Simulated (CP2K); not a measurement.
Consider ethylene glycol at its PBE geometry (Å).

```xyz
10

O     1.3110   -0.7041    0.1475
C     0.5450    0.4937   -0.1115
C    -0.8839    0.0469   -0.3562
O    -1.4400   -0.6125    0.7892
H     2.1684   -0.4456    0.5223
H     0.5800    1.1708    0.7580
H     0.9325    1.0261   -0.9983
H    -1.5176    0.9215   -0.5580
H    -0.9142   -0.6136   -1.2416
H    -0.7813   -1.2831    1.0485
```

Method: CP2K XAS_TDP, all-electron GAPW, PBEh(45%), aug-cc-pVDZ, TDA, no relativity.

**Question.** Predict the bright core excitations at the C K edge.

Leading lines: C2 284.72 eV. The leading line of an atom is its first one with 35 % of the strongest within 2.5 eV of its lowest line over the strength cut. 

The first six lines of each atom with a strength over 0.0015:

```tsv
atom	energy (eV)	states	strength, one atom
C2 (bonded to C, O and 2 H)	284.72	1	0.0233
	285.49	1	0.0130
	285.82	1	0.0234
	286.85	1	0.0192
	287.09	1	0.0018
	287.18	1	0.0049
```

Lines are vertical, at one geometry, with no vibrational structure. Without a correction of the core level, line positions, and the gaps between valence and Rydberg lines, follow the share of exact exchange. At this level such K lines come out 3 to 6 eV under measured ones. Atoms with the same bonds but other surroundings in this conformer are left out. These values hold no scalar relativity, about 0.1 eV for C 1s. Rydberg lines, and the discretised continuum above threshold, depend on the basis and the box.

Cost of the run (CP2K, core-level spectrum, PBEh(45%), all-electron, C2H6O2, 10 atoms, basis aug-cc-pVDZ): 37 s of wall time on 2 threads of Arm Neoverse V2, shared host.

[Banner, clock and machine lines of the logs are left out without a mark of their own.]

[Logs are printed without paths, hosts, clocks, repeated set-up lines and the standing remarks that a program may print on its own settings, such as how far it seeks lower states.]

[Hosts, paths, dates, database ids (printed as entryN), source tags and the programs' standing remarks are cut or masked in the printed files.]
